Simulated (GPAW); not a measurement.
Computed results, one entry a study.

## Screening of a field by Sc2CCl2 MXene monolayer

The cell holds 5 atoms: 2 Cl, 2 Sc and 1 C. Its edges and angles: a = 3.442 Å, b = 3.442 Å, c = 23.800 Å, α = 90.0°, β = 90.0°, γ = 120.0°. Vacuum lies along c.

| Quantity | Value |
| --- | --- |
| method | GPAW, PAW setups; slab in vacuum (and 2 further levels or steps) |
| program | GPAW 26.7.0 |
| settings of one run | mode pw, cutoff 500 eV, PBE, k mesh (12, 12), fermi-dirac smearing, smearing width 0.05 eV, nbands 160, dipole on, probe 6.8 Å, vac 9 Å |
| cost | 9 runs, 30 min in all on 1 thread of AMD EPYC 9R14 (Zen 4), shared host (the runs of this entry) |
| notes | The layer’s cell and atoms come from the relaxation; spin-orbit coupling and temperature are left out. |
| work function, both faces (Fermi level placed in the gap by the smearing) | 5.52 eV |
| ionisation energy from the upper face (highest filled level on the mesh) | 5.96 eV |
| electron affinity from the upper face (lowest empty Kohn-Sham level on the mesh) | 5.07 eV |
| dipole along the normal | -1.3e-4 e Å |
| induced dipole per field | 0.388 e Å per V/Å |
| out-of-plane polarisability per area, α/(ε0 A) | 6.85 Å |

The field induces 0.388 e Å per V/Å, a polarisable thickness α/(ε0 A) of 6.85 Å beside 5.80 Å between the outermost nuclei. A perfect conductor would give the distance between its two image planes; a dielectric of thickness t gives t(1 - 1/ε). The levels nearest the Fermi level on the mesh lie 0.893 eV apart, so the slab is gapped there: the smearing puts the Fermi level inside the gap, and from either face the ionisation energy is the work function plus 0.45 eV. Both are Kohn-Sham levels on the mesh, and semilocal gaps are too small, so the affinity tends to come out too large and the ionisation energy too small.

[Hosts, paths, dates, database ids (printed as entryN), source tags and the programs' standing remarks are cut or masked in the printed files.]
